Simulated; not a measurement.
# Simulated STM of Cl-GaAs-Cl chair, 2 layers, AB, part 3 of 4

Aim: Tersoff-Hamann images and vacuum spectra of Cl-GaAs-Cl chair, 2 layers, AB.

Plane-wave DFT, PBE-D3(BJ), built-in PAW (the session's first sound run).

So far, decay constant at +2 V (Å⁻¹): step 3 (band densities for the images) 1.21.

### Step 4. Another functional: hamiltonian.xc = "rpbe"

This step: plane-wave DFT, RPBE, built-in PAW; Tersoff-Hamann images, but for the change named below.

The geometry is kept and the functional is RPBE; other changes against the main runs: but for the change named below files and no dispersion term, which doesn't act on the electrons.

File input.yaml:

```yaml
crystal:
  lattice:
    - [4.1160017893, 0.0, 0.0]
    - [-2.0580008946, 3.5645621115, 0.0]
    - [0.0, 0.0, 29.9354682445]
  atoms:
    - { symbol: Cl, position: [0.6666666667, 0.3333333333, 0.2839441137] }
    - { symbol: As, position: [0.6666666667, 0.3333333333, 0.3570428389] }
    - { symbol: Ga, position: [0.3333333333, 0.6666666667, 0.3814438498] }
    - { symbol: Cl, position: [0.3333333333, 0.6666666667, 0.4535493821] }
    - { symbol: Cl, position: [0.0, 0.0, 0.5463822093] }
    - { symbol: As, position: [0.0, 0.0, 0.6194188079] }
    - { symbol: Ga, position: [0.6666666667, 0.3333333333, 0.6440264927] }
    - { symbol: Cl, position: [0.6666666667, 0.3333333333, 0.7160558863] }
kpoints:
  mp_grid: { grid: [18, 18, 1] }
hamiltonian:
  xc: rpbe
scf:
  occupations: { method: fermi_dirac, width: 0.05 }
  convergence: { dr2_threshold: 1.0e-09 }
  n_extra_bands: 15
efield:
  axis: 3
  dipole_correction: true
  ramp_position: 0.97
  ramp_width: 0.06
output:
  band_densities: [{ e_range: [-2.0, 0] }, { e_range: [0, 2.0] }]
  write_potential: true
  write_density: true
  volumetric_format: npy
```

On the command line:

```console
$ dft run input.yaml --threads 4 --pin off --max-ram 12288MiB --backend cpu --events-out ev --progress --plain --runs-dir out
```

Numbers of over 12 decimals in the logs are rounded to 6 here.

The log of the run:

```text
[...]
Crystal: 8 atoms, lattice volume = 439.206 Å³
Basis set: ecut = 420 eV, 8477 PW (Γ)
Bands: 57, of which v1, the nominal top of the filled ones, is band 42 counted from 1 (41 counted from 0)
Symmetry: 6 space group operations
[...]
k-points: 37 of 324 (time reversal used)
[...]
SCF iter   1: F=—  HF=-21639.479123 eV  |F-HF|=—  |Δ(HF+E_count)|=         —  Δρ=2.32e-3  dr2=3.64e-2  ethr=1.77e-3  p=-0.120 e·Å  D=-4.95e-2 V/Å  ΔV_dip=1.48 eV  dr2_dipole=1.62e-3  V_vac-E_F(+/−)=6.68/5.20 eV  ⟨swp⟩=6.6  Hψ=9550  notcnv=0  defer=104
[...]
SCF iter  11: F=-21639.472466 eV  HF=-21639.472466 eV  |F-HF|=8.00e-10  |Δ(HF+E_count)|=   8.48e-9  Δρ=3.63e-7  dr2=4.93e-10  ethr=1.19e-12  p=-0.151 e·Å  D=-6.22e-2 V/Å  ΔV_dip=1.86 eV  dr2_dipole=9.25e-13  V_vac-E_F(+/−)=6.82/4.96 eV  ⟨swp⟩=14.3  Hψ=10496  notcnv=0
SCF 1 converged in 11 iterations: F = -21639.472466 eV  dr2 = 4.93e-10
[...]
SCF converged after 11 iterations
Free energy (F): -21639.472466 eV
[...]
Internal energy: -21639.471638 eV  (E = F + TS)
E sigma→0 (E₀):  -21639.472052 eV
Entropy (-TS):   -0.000828 eV (-0.104 meV/atom)
Fermi energy:    -0.920543 eV
Dipole field:    D = -0.062188 V/Å  (p = -0.150942 e·Å, saw-weighted, corrected)
Work function:   Φ+ = 6.8202 eV   Φ− = 4.9586 eV
[...]
--- Band table (eV; the first three rows and the last of 37) ---
  k-point 0: bands = [... 38 lower, -1.9614, -1.9614, -1.0567, -1.0567, -0.9035, -0.0001, 0.1910, 1.1975, ... 11 higher]
  k-point 1: bands = [... 38 lower, -2.2462, -1.9950, -1.3445, -1.0900, -0.5628, 0.2156, 0.3417, 1.2160, ... 11 higher]
  k-point 2: bands = [... 38 lower, -2.5124, -2.0842, -1.7813, -1.1784, 0.0014, 0.2845, 0.9086, 1.2689, ... 11 higher]
  k-point 36: bands = [... 38 lower, -3.3064, -3.0302, -2.8626, -2.3912, 1.0258, 1.9410, 2.8240, 3.7082, ... 11 higher]
--- Band densities, each state counted as filled ---
  window                                       electrons  max residual (eV)  cut levels
  e_range: [-2, 0]                              6.858025             3.2e-6           0
  e_range: [0, 2]                               3.030864             1.2e-4           0
```

Run time: 35 s. Hardware: 4 threads of Arm Neoverse V1, shared host; peak memory 1.5 GiB; 2.3 min of CPU time.

This step gave:

```yaml
energy_at_zero_smearing: -21639.4721 eV
dipole_along_the_normal: -0.1509 e·Å
decay_constant_at_minus_2_v: 1.605 Å⁻¹
decay_constant_at_plus_2_v: 1.179 Å⁻¹
step_between_the_vacuum_levels: 1.862 eV
```

Tip height over the top atom over a1 and a2. Constant current at the density 8.908e-05 e/Å^3, sample bias -2 V.

Ten even steps from '0' (2.27 Å) to '9' (2.59 Å), each cell a mean:
```
223345566777777777777665443322
333444555666666666665554443333
444444445555555555554444444444
555444443333333333444455555555
665544332222222233445566666666
766544321100011234456677778777
776554211000012345677888888888
877653210000123456788999999998
887653210001245678899999999999
887653211123456789999999999999
887654322234677899999999999999
887654333456789999999999999999
877544334567899999998889999999
876544445678999999888888999999
876544456789999999888889999998
765444567889999998888899999998
655445567899999999889999999987
544445677899999999999999999876
443345678899999999999999988765
333345677899999999999999877654
223345677889999999999888765443
223345667788889998888876654332
```
Columns: a1 from 0 to 0.967; rows upwards: a2 from 0 to 0.967.

The gap is 0.15 eV.

### Step 5. Another functional: hamiltonian.xc = "r2scan"

This step: plane-wave DFT, r2SCAN, built-in PAW; Tersoff-Hamann images, but for the change named below.

The geometry is kept and the functional is r2SCAN; other changes against the main runs: but for the change named below files, cutoff 420 → 500 and no dispersion term, which doesn't act on the electrons.

input.yaml: that of step 4 with these lines changed.

```diff
@@ -17,3 +17,3 @@
 hamiltonian:
-  xc: rpbe
+  xc: r2scan
 scf:
```

The log of the run:

```text
[...]
Crystal: 8 atoms, lattice volume = 439.206 Å³
Basis set: ecut = 500 eV, 11167 PW (Γ), exchange–correlation on 128×128×900 points (64 copies of the dense FFT grid, shifted against one another)
Bands: 57, of which v1, the nominal top of the filled ones, is band 42 counted from 1 (41 counted from 0)
Symmetry: 6 space group operations
[...]
k-points: 37 of 324 (time reversal used)
[...]
SCF iter   1: F=—  HF=-21649.721468 eV  |F-HF|=—  |Δ(HF+E_count)|=         —  Δρ=4.81e-3  dr2=7.43e-2  dr2_τ=4.74e-2  ethr=1.77e-3  p=-0.120 e·Å  D=-4.95e-2 V/Å  ΔV_dip=1.48 eV  dr2_dipole=3.43e-3  V_vac-E_F(+/−)=6.93/5.45 eV  ⟨swp⟩=6.9  Hψ=9751  notcnv=0  defer=121
[...]
SCF iter  13: F=-21649.751029 eV  HF=-21649.751029 eV  |F-HF|=5.46e-11  |Δ(HF+E_count)|=  1.13e-10  Δρ=6.14e-8  dr2=2.68e-11  dr2_τ=4.66e-13  ethr=1.00e-12  p=-0.162 e·Å  D=-6.67e-2 V/Å  ΔV_dip=2.00 eV  dr2_dipole=3.22e-12  V_vac-E_F(+/−)=7.12/5.12 eV  ⟨swp⟩=4.5  Hψ=5381  notcnv=0
SCF 1 converged in 13 iterations: F = -21649.751029 eV  dr2 = 2.68e-11
[...]
SCF converged after 13 iterations
an eigenvalue changed by more than its tolerance at an iteration that met the thresholds in force, so the SCF went on 2 times, its first undamped step at iteration 12: the last check found none over its tolerance
Free energy (F): -21649.751029 eV
[...]
Internal energy: -21649.750700 eV  (E = F + TS)
E sigma→0 (E₀):  -21649.750864 eV
Entropy (-TS):   -0.000329 eV (-0.041 meV/atom)
Fermi energy:    -1.181161 eV
Dipole field:    D = -0.066745 V/Å  (p = -0.162004 e·Å, saw-weighted, corrected)
Work function:   Φ+ = 7.1162 eV   Φ− = 5.1182 eV
[...]
--- Band table (eV; the first three rows and the last of 37) ---
  k-point 0: bands = [... 38 lower, -2.3776, -2.3776, -1.3800, -1.3800, -1.0800, -0.0786, 0.0454, 1.1190, ... 11 higher]
  k-point 1: bands = [... 38 lower, -2.6521, -2.4126, -1.6574, -1.4149, -0.7535, 0.0716, 0.2507, 1.1395, ... 11 higher]
  k-point 2: bands = [... 38 lower, -2.9237, -2.5057, -2.1110, -1.5078, -0.1922, 0.1550, 0.8177, 1.2011, ... 11 higher]
  k-point 36: bands = [... 38 lower, -3.7936, -3.4568, -3.2952, -2.7942, 0.9108, 1.8970, 2.8277, 3.8036, ... 11 higher]
--- Band densities, each state counted as filled ---
  window                                       electrons  max residual (eV)  cut levels
  e_range: [-2, 0]                              5.012346             1.2e-6           0
  e_range: [0, 2]                               2.722222             1.4e-5           0
```

The job ended after 98 s (4 threads; peak memory 2.4 GiB; 6.4 min of CPU time).

This step gave:

```
energy at zero smearing        : -21649.7509 eV
dipole along the normal        : -0.1620 e·Å
decay constant at -2 V         : 1.631 Å⁻¹
decay constant at +2 V         : 1.225 Å⁻¹
step between the vacuum levels : 1.998 eV
```

Tip height over the top atom over a1 and a2. Constant current at the density 4.481e-05 e/Å^3, sample bias -2 V.

Ten even steps from '_' (2.25 Å) to '@' (2.59 Å):
```
__..--==**####%%%%####**==--..__
::----==++++******++++==----::::
============================++++
****++==--::::::--==++****######
####++==::::::::==++####%%%%%%%%
%%##**==::::::==**##%%@@@@@@@@@@
@@%%**==::::==**%%@@@@@@@@@@@@@@
@@%%**==--==**%%@@@@@@@@@@@@@@@@
@@##++====++##@@@@@@@@%%%%@@@@@@
%%##++==++##%%@@@@@@%%%%%%@@@@@@
##**====**##@@@@@@%%%%%%%%@@@@@@
**==--==**%%@@@@@@%%%%%%@@@@@@%%
==----==##%%@@@@@@@@@@@@@@@@%%##
::..::++##%%@@@@@@@@@@@@@@%%##++
____::++##%%@@@@@@@@@@@@%%##++::
____::==**##%%@@@@@@%%##**==::__
```
Columns: a1 from 0 to 0.938; rows upwards: a2 from 0 to 0.938.

The gap is 0.30 eV.

### Step 6. Another functional: hamiltonian.xc = "hse06"

This step: plane-wave DFT, HSE06, built-in PAW; Tersoff-Hamann images, but for the change named below.

The geometry is kept and the functional is HSE06; other changes against the main runs: but for the change named below files, k-mesh 18×18×1 → 8×8×1 and no dispersion term, which doesn't act on the electrons.

input.yaml: that of step 5 with these lines changed.

```diff
@@ -15,5 +15,5 @@
 kpoints:
-  mp_grid: { grid: [18, 18, 1] }
+  mp_grid: { grid: [8, 8, 1] }
 hamiltonian:
-  xc: r2scan
+  xc: hse06
 scf:
```

The log of the run:

```text
[...]
Crystal: 8 atoms, lattice volume = 439.206 Å³
Basis set: ecut = 420 eV, 8477 PW (Γ)
Bands: 57, of which v1, the nominal top of the filled ones, is band 42 counted from 1 (41 counted from 0)
Symmetry: 6 space group operations
[...]
k-points: 10 of 64 (time reversal used)
[...]
k-point 9: bands = [... 38 lower, -4.2649, -3.9630, -3.8728, -3.2100, 1.2581, 2.3036, 2.8487, 3.6710, ... 11 higher]
--- Band densities, each state counted as filled ---
  window                                       electrons  max residual (eV)  cut levels
  e_range: [-2, 0]                              3.031250             3.9e-4           0
  e_range: [0, 2]                               1.125000             1.4e-4           0
[key lines of the parts left out:]
Free energy (F): -21607.273954 eV
Fermi energy:    -1.279585 eV
Dipole field:    D = -0.069681 V/Å  (p = -0.169130 e·Å, saw-weighted, corrected)
Work function:   Φ+ = 7.2918 eV   Φ− = 5.2058 eV
```

Run time: 3.9 min. Hardware: 4 threads; peak memory 10 GiB.

The gap is 0.78 eV.

### Step 7. Varying the input

This step: plane-wave DFT, PBE-D3(BJ), built-in PAW; Tersoff-Hamann images.

A run with a changed input: it repeats the earlier run that gave the images with kpoints.mp_grid.grid from [18, 18, 1] to [5, 5, 1]; its output block differs too.

input.yaml: that of step 6 with these lines changed.

```diff
@@ -15,5 +15,6 @@
 kpoints:
-  mp_grid: { grid: [8, 8, 1] }
+  mp_grid: { grid: [5, 5, 1] }
 hamiltonian:
-  xc: hse06
+  xc: pbe
+  dispersion: d3bj
 scf:
```

The log of the run:

```text
[...]
Crystal: 8 atoms, lattice volume = 439.206 Å³
Basis set: ecut = 420 eV, 8477 PW (Γ)
Bands: 57, of which v1, the nominal top of the filled ones, is band 42 counted from 1 (41 counted from 0)
Symmetry: 6 space group operations
[...]
k-points: 5 of 25 (time reversal used)
[...]
SCF iter   1: F=—  HF=-21602.628009 eV  |F-HF|=—  |Δ(HF+E_count)|=         —  Δρ=1.61e-3  dr2=3.15e-2  ethr=1.77e-3  p=-0.120 e·Å  D=-4.95e-2 V/Å  ΔV_dip=1.48 eV  dr2_dipole=5.43e-4  V_vac-E_F(+/−)=6.85/5.37 eV  ⟨swp⟩=6.6  Hψ=1292  notcnv=0  defer=10
[...]
SCF iter  11: F=-21602.621763 eV  HF=-21602.621763 eV  |F-HF|=2.18e-10  |Δ(HF+E_count)|=   2.94e-9  Δρ=2.76e-7  dr2=7.04e-10  ethr=1.19e-12  p=-0.131 e·Å  D=-5.38e-2 V/Å  ΔV_dip=1.61 eV  dr2_dipole=2.20e-10  V_vac-E_F(+/−)=6.82/5.21 eV  ⟨swp⟩=12.0  Hψ=1351  notcnv=0
SCF 1 converged in 11 iterations: F = -21602.621763 eV  dr2 = 7.04e-10
[...]
SCF converged after 11 iterations
Free energy (F): -21602.621763 eV
[...]
Internal energy: -21602.618514 eV  (E = F + TS)
E sigma→0 (E₀):  -21602.620139 eV
Entropy (-TS):   -0.003249 eV (-0.406 meV/atom)
Fermi energy:    -1.076782 eV
Dipole field:    D = -0.053822 V/Å  (p = -0.130636 e·Å, saw-weighted, corrected)
Work function:   Φ+ = 6.8235 eV   Φ− = 5.2123 eV
[...]
--- Band table (eV; the first three rows and the last of 5) ---
  k-point 0: bands = [... 38 lower, -1.9160, -1.9160, -1.2159, -1.2159, -0.9758, -0.2819, 0.1331, 0.9641, ... 11 higher]
  k-point 1: bands = [... 38 lower, -2.7859, -2.4960, -2.2404, -1.5332, 0.3890, 0.5429, 1.1459, 1.2515, ... 11 higher]
  k-point 2: bands = [... 38 lower, -3.1253, -2.9775, -2.5756, -1.8613, 0.2493, 0.8553, 0.9533, 1.5954, ... 11 higher]
  k-point 4: bands = [... 38 lower, -3.2223, -3.1243, -3.0542, -2.3975, 0.9472, 1.6683, 2.0512, 2.7414, ... 11 higher]
--- Band densities, each state counted as filled ---
  window                                       electrons  max residual (eV)  cut levels
  e_range: [-2, 0]                              6.240000             2.0e-6           0
  e_range: [0, 2]                               2.640000             3.1e-5           0
```

Elapsed: 8 s, on 4 threads; peak memory 0.87 GiB.

| quantity | this run | earlier run | difference |
| --- | --- | --- | --- |
| dipole along the normal (e·Å) | -0.1306 | -0.1449 | 0.014 |
| decay constant at -2 V (Å⁻¹) | 1.602 | 1.607 | -0.0052 |
| corrugation at -2 V, setpoint from 2.5 Å (Å) | 0.3188 | 0.3364 | -0.018 |
| decay constant at +2 V (Å⁻¹) | 1.251 | 1.211 | 0.040 |
| corrugation at +2 V, setpoint from 2.5 Å (Å) | 1.021 | 1.208 | -0.19 |

What moves beyond 0.01 in its unit (for the dipole 0.5 % and 5e-5 e·Å, for corrugations under 0.1 Å a tenth of their size): dipole along the normal (+0.0143 e·Å), corrugation at +2 V, setpoint from 2.5 Å (-0.188 Å), decay constant at +2 V (+0.0396 Å⁻¹) and corrugation at -2 V, setpoint from 2.5 Å (-0.0177 Å).

The change shows in the results, which are not taken further.

(Part 3 of 4 ends here.)

[Logs are printed without paths, hosts, clocks, repeated set-up lines and the standing remarks that a program may print on its own settings, such as how far it seeks lower states.]

[Hosts, paths, dates, database ids (printed as entryN), source tags and the programs' standing remarks are cut or masked in the printed files.]
